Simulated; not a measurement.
# Simulated STM of Mo(100)-(2x1) missing row, part 2 of 3

What would an STM show on Mo(100)-(2x1) missing row at several biases?

Plane-wave DFT, PBE, built-in PAW (the session's first sound run).

So far, work function, upper face (eV): step 2 (relaxing the slab) 3.75.

## Step 3: Band densities for the images

This step: plane-wave DFT, PBE, built-in PAW; Tersoff-Hamann images.

In the Tersoff-Hamann model the current follows the density of the states between the Fermi level and the bias, at the tip's place. That density is a faint tail, so the mesh is dense, empty bands are added and converged tightly, and narrow windows give the spectrum.

Contents of input.yaml:

```yaml
crystal:
  lattice:
    - [6.3, 0.0, 0.0]
    - [0.0, 3.15, 0.0]
    - [0.0, 0.0, 23.3]
  atoms:
    - { symbol: Mo, position: [0.0, 0.0, 0.364806867] }
    - { symbol: Mo, position: [0.5, 0.0, 0.364806867] }
    - { symbol: Mo, position: [0.25, 0.5, 0.4324034335] }
    - { symbol: Mo, position: [0.75, 0.5, 0.4324034335] }
    - { symbol: Mo, position: [0.0, 0.0, 0.4997204874] }
    - { symbol: Mo, position: [0.5, 0.0, 0.5013723817] }
    - { symbol: Mo, position: [0.2445460072, 0.5, 0.5673967833] }
    - { symbol: Mo, position: [0.7554539928, 0.5, 0.5673967833] }
    - { symbol: Mo, position: [0.0, 0.0, 0.6242961898] }
kpoints:
  mp_grid: { grid: [10, 20, 1] }
hamiltonian:
  xc: pbe
scf:
  occupations: { method: fermi_dirac, width: 0.05 }
  convergence: { dr2_threshold: 1.0e-09 }
  n_extra_bands: 20
efield:
  axis: 3
  dipole_correction: true
  ramp_position: 0.97
  ramp_width: 0.06
output:
  band_densities:
    - { e_range: [-0.05, 0] }
    - { e_range: [-0.4, 0] }
    - { e_range: [-1.2, 0] }
    - { e_range: [0, 0.05] }
    - { e_range: [0, 0.4] }
    - { e_range: [0, 1.2] }
    - { e_range: [-2.0, -1.8] }
    - { e_range: [-1.8, -1.6] }
    - { e_range: [-1.6, -1.4] }
    - { e_range: [-1.4, -1.2] }
    - { e_range: [-1.2, -1.0] }
    - { e_range: [-1.0, -0.8] }
    - { e_range: [-0.8, -0.6] }
    - { e_range: [-0.6, -0.4] }
    - { e_range: [-0.4, -0.2] }
    - { e_range: [-0.2, 0.0] }
    - { e_range: [0.0, 0.2] }
    - { e_range: [0.2, 0.4] }
    - { e_range: [0.4, 0.6] }
    - { e_range: [0.6, 0.8] }
    - { e_range: [0.8, 1.0] }
    - { e_range: [1.0, 1.2] }
    - { e_range: [1.2, 1.4] }
    - { e_range: [1.4, 1.6] }
    - { e_range: [1.6, 1.8] }
    - { e_range: [1.8, 2.0] }
  band_residual_tolerance: 0.0001
  dos: { projected: true, e_range: [-5, 4] }
  write_potential: true
  write_density: true
  volumetric_format: npy
```

Run with:

```sh
dft run input.yaml --threads 4 --pin off --max-ram 6144MiB --backend cpu --events-out ev --progress --plain --runs-dir out
```

Numbers of over 12 decimals in the logs are rounded to 6 here.

The log of the run:

```text
[...]
Crystal: 9 atoms, lattice volume = 462.388 Å³
Basis set: ecut = 420 eV, 9091 PW (Γ)
Bands: 83, of which v1, the nominal top of the filled ones, is band 63 counted from 1 (62 counted from 0)
Symmetry: 4 space group operations
[...]
k-points: 66 of 200
[...]
SCF iter   1: F=—  HF=-44595.791152 eV  |F-HF|=—  |Δ(HF+E_count)|=         —  Δρ=6.37e-3  dr2=8.69e-1  ethr=1.77e-3  p=0.041 e·Å  D=1.61e-2 V/Å  ΔV_dip=-0.38 eV  dr2_dipole=1.45e-1  V_vac-E_F(+/−)=3.72/4.10 eV  ⟨swp⟩=8.7  Hψ=25084  notcnv=0  defer=62
[...]
SCF iter  11: F=-44595.754300 eV  HF=-44595.754300 eV  |F-HF|=3.06e-10  |Δ(HF+E_count)|=   3.14e-9  Δρ=1.86e-7  dr2=4.53e-10  ethr=1.00e-12  p=0.018 e·Å  D=7.11e-3 V/Å  ΔV_dip=-0.17 eV  dr2_dipole=1.50e-13  V_vac-E_F(+/−)=3.73/3.90 eV  ⟨swp⟩=13.7  Hψ=20826  notcnv=0
SCF 1 converged in 11 iterations: F = -44595.754300 eV  dr2 = 4.53e-10
[...]
NSCF: frozen V_eff on 45 k-points
efield: sawtooth ramp at fractional position 0.9700 (kept from the solve that this one continues, or follows in the run), width 0.0600; the density the first Hamiltonian is built on has a dipole p = 0.018 e·Å; the dipole correction subtracts the counter field D = 7.11e-3 V/Å, which shifts the + side's vacuum level by -0.17 eV against the − side's; the planar-averaged density in the ramp window peaks in size at 4.2e-7 e/Å³
[...]
SCF converged after 11 iterations
Free energy (F): -44595.754300 eV
[...]
Internal energy: -44595.671598 eV  (E = F + TS)
E sigma→0 (E₀):  -44595.712949 eV
Entropy (-TS):   -0.082702 eV (-9.189 meV/atom)
Fermi energy:    3.799173 eV
Dipole field:    D = 0.007107 V/Å  (p = 0.018162 e·Å, saw-weighted, corrected)
Work function:   Φ+ = 3.7314 eV   Φ− = 3.8971 eV
[...]
--- Band table (eV; the first three rows and the last of 66) ---
  k-point 0: bands = [... 59 lower, 3.2343, 3.2566, 3.4036, 3.6264, 3.7303, 3.8313, 4.1669, 4.2306, ... 16 higher]
  k-point 1: bands = [... 59 lower, 3.2990, 3.3830, 3.3940, 3.7126, 3.7246, 3.8447, 4.0769, 4.1331, ... 16 higher]
  k-point 2: bands = [... 59 lower, 3.2952, 3.4234, 3.5428, 3.6756, 3.8054, 3.8226, 4.1203, 4.1316, ... 16 higher]
  k-point 65: bands = [... 59 lower, 3.1180, 3.5394, 3.5730, 4.0770, 4.0838, 4.5279, 4.5436, 4.7567, ... 16 higher]
--- Band densities, each state counted as filled ---
  window                                       electrons  max residual (eV)  cut levels
  e_range: [-0.05, 0]                           0.380000             3.2e-6           0
  e_range: [-0.4, 0]                            4.410000             3.2e-6           0
  e_range: [-1.2, 0]                           12.600000             3.2e-6           0
  e_range: [0, 0.05]                            0.570000             3.3e-6           0
  e_range: [0, 0.4]                             3.880000             1.3e-5           0
  e_range: [0, 1.2]                            12.830000             4.2e-5           0
  e_range: [-2, -1.8]                           2.310000             2.7e-6           0
  e_range: [-1.8, -1.6]                         2.280000             3.0e-6           0
  e_range: [-1.6, -1.4]                         2.100000             2.6e-6           0
  e_range: [-1.4, -1.2]                         2.110000             2.7e-6           0
  e_range: [-1.2, -1]                           2.160000             2.7e-6           0
  e_range: [-1, -0.8]                           1.850000             2.7e-6           0
  e_range: [-0.8, -0.6]                         1.970000             2.7e-6           0
  e_range: [-0.6, -0.4]                         2.210000             2.8e-6           0
  e_range: [-0.4, -0.2]                         2.320000             2.7e-6           0
  e_range: [-0.2, 0]                            2.090000             3.2e-6           0
  e_range: [0, 0.2]                             1.950000             8.0e-6           0
  e_range: [0.2, 0.4]                           1.930000             1.3e-5           0
  e_range: [0.4, 0.6]                           1.870000             2.5e-5           0
  e_range: [0.6, 0.8]                           2.410000             4.2e-5           0
  e_range: [0.8, 1]                             2.140000             3.4e-5           0
  e_range: [1, 1.2]                             2.530000             3.5e-5           0
  e_range: [1.2, 1.4]                           3.330000             3.4e-5           0
  e_range: [1.4, 1.6]                           4.000000             3.5e-5           0
  e_range: [1.6, 1.8]                           2.770000             2.5e-5           0
  e_range: [1.8, 2]                             2.610000             2.9e-5           0
```

The job ended after 2.4 min (4 threads of Arm Neoverse V2, shared host; peak memory 2.8 GiB).

Numbers from this step:

```yaml
energy_at_zero_smearing: -44595.7129 eV
work_function_upper_face: 3.731 eV
work_function_lower_face: 3.897 eV
dipole_along_the_normal: 0.01816 e·Å
decay_constant_at_minus_0p05_v: 1.004 Å⁻¹
decay_constant_at_minus_0p4_v: 1.031 Å⁻¹
decay_constant_at_minus_1p2_v: 1.073 Å⁻¹
decay_constant_at_plus_0p05_v: 1.007 Å⁻¹
decay_constant_at_plus_0p4_v: 0.9845 Å⁻¹
decay_constant_at_plus_1p2_v: 0.9047 Å⁻¹
step_between_the_vacuum_levels: -0.1656 eV
```

Tip height over the top atom over a1 and a2. Constant current at the density 7.364e-06 e/Å^3, sample bias +0.05 V.

Ten even steps from '_' (3.06 Å) to '@' (3.73 Å):
```
%%%%%%%%##**++==--..______..::--++**####%%%%%%
%%%%%%%%##**++==--..______..::--++**####%%%%%%
@@%%%%%%##**++==--..______..::--++**##%%%%%%@@
@@@@%%%%####++==--::______..::==++**##%%%%%%@@
@@@@%%%%####**==--::______..::==++**##%%%%@@@@
@@@@@@%%%%##**==--::..____..::==++**##%%%%@@@@
@@@@@@%%%%##**++--::..____..--==++**##%%@@@@@@
@@@@@@%%%%##**++--::..__....--==++**##%%@@@@@@
@@@@@@@@%%##**++--::..__....--==++####%%@@@@@@
@@@@@@@@%%##**++--::..__..::--==++##%%%%@@@@@@
@@@@@@@@%%##**++--::......::--==++##%%%%@@@@@@
@@@@@@@@%%##**++--::......::--==++##%%%%@@@@@@
@@@@@@@@%%##**++--::......::--==++##%%%%@@@@@@
@@@@@@@@%%##**++--::..__..::--==++##%%%%@@@@@@
@@@@@@@@%%##**++--::..__....--==++####%%@@@@@@
@@@@@@%%%%##**++--::..__....--==++**##%%@@@@@@
@@@@@@%%%%##**++--::..____..--==++**##%%@@@@@@
@@@@@@%%%%##**==--::..____..::==++**##%%%%@@@@
@@@@%%%%####**==--::______..::==++**##%%%%@@@@
@@@@%%%%####++==--::______..::==++**##%%%%%%@@
@@%%%%%%##**++==--..______..::--++**##%%%%%%@@
%%%%%%%%##**++==--..______..::--++**####%%%%%%
%%%%%%%%##**++==--..______..::--++**####%%%%%%
%%%%%%%%##**++==--..______..::--++**####%%%%%%
```
Columns: a1 from 0 to 0.978; rows upwards: a2 from 0 to 0.958.

Tip height over the top atom over a1 and a2. Constant current at the density 7.784e-04 e/Å^3, sample bias +1.2 V.

Values in Å, 12 rows by 16 columns, each cell a mean:
```
3.86 3.83 3.74 3.60 3.40 3.13 2.84 2.57 2.52 2.74 3.02 3.31 3.54 3.69 3.80 3.85
3.85 3.82 3.73 3.59 3.39 3.12 2.84 2.57 2.52 2.74 3.02 3.31 3.53 3.69 3.80 3.85
3.85 3.81 3.72 3.58 3.38 3.11 2.83 2.57 2.52 2.73 3.01 3.30 3.52 3.68 3.79 3.84
3.84 3.80 3.71 3.57 3.37 3.10 2.83 2.56 2.52 2.73 3.00 3.29 3.51 3.67 3.78 3.83
3.83 3.80 3.70 3.57 3.36 3.10 2.82 2.56 2.52 2.72 2.99 3.28 3.50 3.66 3.77 3.82
3.82 3.79 3.70 3.56 3.36 3.09 2.82 2.56 2.52 2.72 2.99 3.27 3.50 3.66 3.77 3.82
3.83 3.79 3.70 3.56 3.36 3.09 2.82 2.56 2.52 2.72 2.99 3.28 3.50 3.66 3.77 3.82
3.83 3.80 3.71 3.57 3.37 3.10 2.82 2.56 2.52 2.72 3.00 3.28 3.51 3.66 3.78 3.83
3.84 3.81 3.72 3.58 3.38 3.11 2.83 2.56 2.52 2.73 3.01 3.29 3.52 3.67 3.79 3.83
3.85 3.82 3.73 3.59 3.39 3.12 2.84 2.57 2.52 2.74 3.02 3.30 3.53 3.68 3.79 3.84
3.86 3.82 3.73 3.60 3.39 3.13 2.84 2.57 2.52 2.74 3.02 3.31 3.53 3.69 3.80 3.85
3.86 3.83 3.74 3.60 3.40 3.13 2.84 2.57 2.52 2.74 3.03 3.31 3.54 3.69 3.80 3.85
```
Columns: a1 from 0 to 0.978; rows upwards: a2 from 0 to 0.958.

Tip height over the top atom over a1 and a2. Constant current at the density 5.747e-06 e/Å^3, sample bias -0.05 V.

Ten even steps from '_' (3.12 Å) to '@' (3.74 Å):
```
%%%%%%##**++==--::..________..::==++**##%%%%%%
%%%%%%####**==--::..________..--==++**##%%%%%%
@@%%%%####**==--::..________..--==++**##%%%%%%
@@@@%%%%##**++--::..______..::--==++**##%%%%@@
@@@@%%%%##**++==::..______..::--==++**##%%@@@@
@@@@%%%%##**++==::..______..::--==**##%%%%@@@@
@@@@@@%%##**++==--..______..::--==**##%%%%@@@@
@@@@@@%%##**++==--....____..::--++**##%%%%@@@@
@@@@@@%%##**++==--::..____..::--++**##%%@@@@@@
@@@@@@%%%%##++==--::..____..::--++**##%%@@@@@@
@@@@@@%%%%##++==--::..____..::==++**##%%@@@@@@
@@@@@@%%%%##++==--::..____..::==++**##%%@@@@@@
@@@@@@%%%%##++==--::..____..::==++**##%%@@@@@@
@@@@@@%%%%##++==--::..____..::--++**##%%@@@@@@
@@@@@@%%##**++==--::..____..::--++**##%%@@@@@@
@@@@@@%%##**++==--....____..::--++**##%%%%@@@@
@@@@@@%%##**++==--..______..::--==**##%%%%@@@@
@@@@%%%%##**++==::..______..::--==**##%%%%@@@@
@@@@%%%%##**++==::..______..::--==++**##%%@@@@
@@@@%%%%##**++--::..______..::--==++**##%%%%@@
@@%%%%####**==--::..________..--==++**##%%%%%%
%%%%%%####**==--::..________..--==++**##%%%%%%
%%%%%%##**++==--::..________..::==++**##%%%%%%
%%%%%%##**++==--::..________..::==++**##%%%%%%
```
Columns: a1 from 0 to 0.978; rows upwards: a2 from 0 to 0.958.

Tip height over the top atom over a1 and a2. Constant current at the density 6.150e-05 e/Å^3, sample bias -0.4 V.

Ten even steps from '0' (2.91 Å) to '9' (3.79 Å):
```
99887654210000234677889
99887654210001234677899
99887654210001234678899
99987654310001235678899
99987654310001235678899
99987754321001235678899
99988764321001245678999
99988764321001245678999
99988764321011345678999
99998765321011345678999
99998765321111345678999
99998765321111345678999
99998765321111345678999
99998765321011345678999
99988764321011345678999
99988764321001245678999
99988764321001245678999
99987754321001235678899
99987654310001235678899
99987654310001235678899
99887654210001234678899
99887654210001234677899
99887654210000234677889
99887654210000234677889
```
Columns: a1 from 0 to 0.978; rows upwards: a2 from 0 to 0.958.

Density over a1 and a2. Constant height 3.5 Å over the top atom, sample bias -0.4 V.

Ten even steps from '_' (0.23 × 1e-4 e/Å³) to '@' (1.16 × 1e-4 e/Å³):
```
%%####**++--::....____________..::--==++**####
%%####**++==::....____________..::--==++**##%%
%%%%##**++==::....____________..::--==++**##%%
%%%%##**++==--::..____________..::--==**####%%
%%%%##**++==--::..____________..::--==**##%%%%
@@%%%%##++==--::..____________..::--++**##%%%%
@@@@%%##++==--::..__________....::--++**##%%@@
@@@@%%##**==--::..__________....::==++**%%%%@@
@@@@%%##**==--::..__________....::==++**%%@@@@
@@@@%%##**==--::..__________....--==++##%%@@@@
@@@@%%##**==--::..__________....--==++##%%@@@@
@@@@%%##**++--::..__________..::--==++##%%@@@@
@@@@%%##**==--::..__________....--==++##%%@@@@
@@@@%%##**==--::..__________....--==++##%%@@@@
@@@@%%##**==--::..__________....::==++**%%@@@@
@@@@%%##**==--::..__________....::==++**%%%%@@
@@@@%%##++==--::..__________....::--++**##%%@@
@@%%%%##++==--::..____________..::--++**##%%%%
%%%%##**++==--::..____________..::--==**##%%%%
%%%%##**++==--::..____________..::--==**####%%
%%%%##**++==::....____________..::--==++**##%%
%%####**++==::....____________..::--==++**##%%
%%####**++--::....____________..::--==++**####
######**++--::....____________..::--==++**####
```
Columns: a1 from 0 to 0.978; rows upwards: a2 from 0 to 0.958.

Local density of states 4 A over the top atom against energy, zero at the Fermi level; values in e/(Å³ eV):

```csv
energy (eV),mean over the cell,over Mo (atom 9)
-1.90,4.7e-6,4.9e-6
-1.70,5.6e-6,5.1e-6
-1.50,4.1e-6,6.8e-6
-1.30,1.3e-5,2.2e-5
-1.10,2.3e-5,3.9e-5
-0.90,2.3e-5,3.7e-5
-0.70,3.8e-5,6.9e-5
-0.50,6.4e-5,1.2e-4
-0.30,6.9e-5,1.2e-4
-0.10,4.1e-5,4.9e-5
-0.03,4.2e-5,5.7e-5
0.03,5.4e-5,7.2e-5
0.10,4.8e-5,5.1e-5
0.30,1.6e-4,2.5e-4
0.50,1.9e-4,3.6e-4
0.70,5.5e-4,0.00108
0.90,3.1e-4,6.0e-4
1.10,3.3e-4,6.3e-4
1.30,2.9e-4,6.0e-4
1.50,2.2e-4,4.5e-4
1.70,3.2e-4,5.8e-4
1.90,3.2e-4,5.5e-4
```

States from -0.05 to 0 eV. Table of planar mean of the window's density by height over the top atom:

```csv
height over the top atom (Å),planar mean of the window's density (e/Å³)
1.50,2.6e-4
1.75,1.6e-4
2.00,1.0e-4
2.25,6.4e-5
2.50,4.0e-5
2.75,2.5e-5
3.00,1.5e-5
3.25,9.4e-6
3.50,5.7e-6
3.75,3.5e-6
4.00,2.1e-6
4.25,1.3e-6
4.50,7.7e-7
4.75,4.6e-7
5.00,2.8e-7
5.25,1.6e-7
5.50,9.8e-8
5.75,5.9e-8
6.00,3.5e-8
6.25,2.1e-8
6.50,1.2e-8
6.75,7.5e-9
7.00,4.6e-9
```

Projected DOS per atom over height of the atomic layer and energy from the Fermi level. Layers: Mo2 Mo2 Mo2 Mo2 Mo from below.

Values in states/eV, 22 rows by 5 columns, each cell a mean:
```
1.10 1.74 1.03 1.38 1.25
0.97 1.46 1.86 1.55 1.61
1.12 1.54 1.95 1.50 1.52
2.30 1.70 1.65 1.82 1.52
2.09 1.50 1.61 1.51 1.31
1.37 0.96 1.06 1.23 2.03
1.37 0.71 0.73 0.88 1.69
1.74 0.74 0.63 1.00 1.38
2.56 0.59 0.59 0.96 1.10
2.26 0.73 0.62 1.01 1.34
1.38 0.59 0.79 1.07 1.65
1.43 0.92 1.18 1.12 1.46
1.35 1.03 1.04 1.17 1.66
1.45 1.26 0.92 1.15 1.57
1.12 1.33 0.87 1.38 1.64
1.47 2.00 1.55 2.10 1.99
0.93 1.70 1.66 1.48 1.06
1.26 1.88 1.65 1.03 0.71
0.47 1.07 1.21 1.12 1.05
0.40 1.22 1.74 1.28 0.81
0.40 1.21 1.53 1.00 0.58
0.12 0.45 0.62 0.37 0.19
```
Columns: height of the atomic layer (Å) from 8.5 to 14.5 (not evenly spaced); rows upwards: energy from the Fermi level (eV) from -4.97 to 2.8.

Band density in the ca plane at fractional y = 0.000, with atoms of Mo within 0.2 Å of it.

Ten steps, logarithmic in the rise over the least value, from '0' (0.00 × 1e-2 Å⁻³) to '9' (2.21 × 1e-2 Å⁻³), each cell a mean:
```
00000001234589897422466663135788642100000000
00000001234688786422455542135677642100000000
00000001234566555322344321235555421100000000
00000001234555432223344333344443221000000000
00000001234555432223444444444332211000000000
00000001234676565323454555443322110000000000
00000001134799897422577675432221110000000000
00000001124699997422588874321111100000000000
00000000123589997422478763211111100000000000
00000001134799998422588775422211100000000000
00000001234687776423465565433222110000000000
00000001234565444323444455443332211000000000
00000001234555322123343333344443211000000000
00000001234555443223344322234554321100000000
00000001234677676322345431235666532100000000
00000001234689897422455652135778642100000000
00000001223589886323566663136888642100000000
```
Columns run along c (16.0 Å, from fractional 0.15 to 0.84 of the cell), rows up along a (6.3 Å). Atoms in or near the plane, at fractional coordinates: Mo at (0.36, 0.00), Mo at (0.36, 0.50), Mo at (0.50, 0.00), Mo at (0.50, 0.50), Mo at (0.62, 0.00).

Band density in the ca plane at fractional y = 0.000, with atoms of Mo within 0.2 Å of it.

Ten steps, logarithmic in the rise over the least value, from '0' (0.00 Å⁻³) to '9' (0.20 Å⁻³), each cell a mean:
```
00000001234689997433466653335777643210000000
00000001234689986432345542234566532110000000
00000001234567765322333322234444322100000000
00000001234566542222233222333333221100000000
00000001234566543222233333443322211000000000
00000001234677765422233444443322110000000000
00000001234689997532366555433221100000000000
00000001234699998532477764332211100000000000
00000001234689997532477764332211100000000000
00000001234799998532467665433211100000000000
00000001234678876432344455443221110000000000
00000001234566654322233344443322111000000000
00000001234556532222233333333332211000000000
00000001234566654222333222234433321100000000
00000001234678876422344432234555432110000000
00000001234689997432456653235677643110000000
00000001234689997433566663346777643210000000
```
Columns run along c (16.0 Å, from fractional 0.15 to 0.84 of the cell), rows up along a (6.3 Å). Atoms in or near the plane, at fractional coordinates: Mo at (0.36, 0.00), Mo at (0.36, 0.50), Mo at (0.50, 0.00), Mo at (0.50, 0.50), Mo at (0.62, 0.00).

[end of part 2 of 3]

[Logs are printed without paths, hosts, clocks, repeated set-up lines and the standing remarks that a program may print on its own settings, such as how far it seeks lower states.]

[Hosts, paths, dates, database ids (printed as entryN), source tags and the programs' standing remarks are cut or masked in the printed files.]
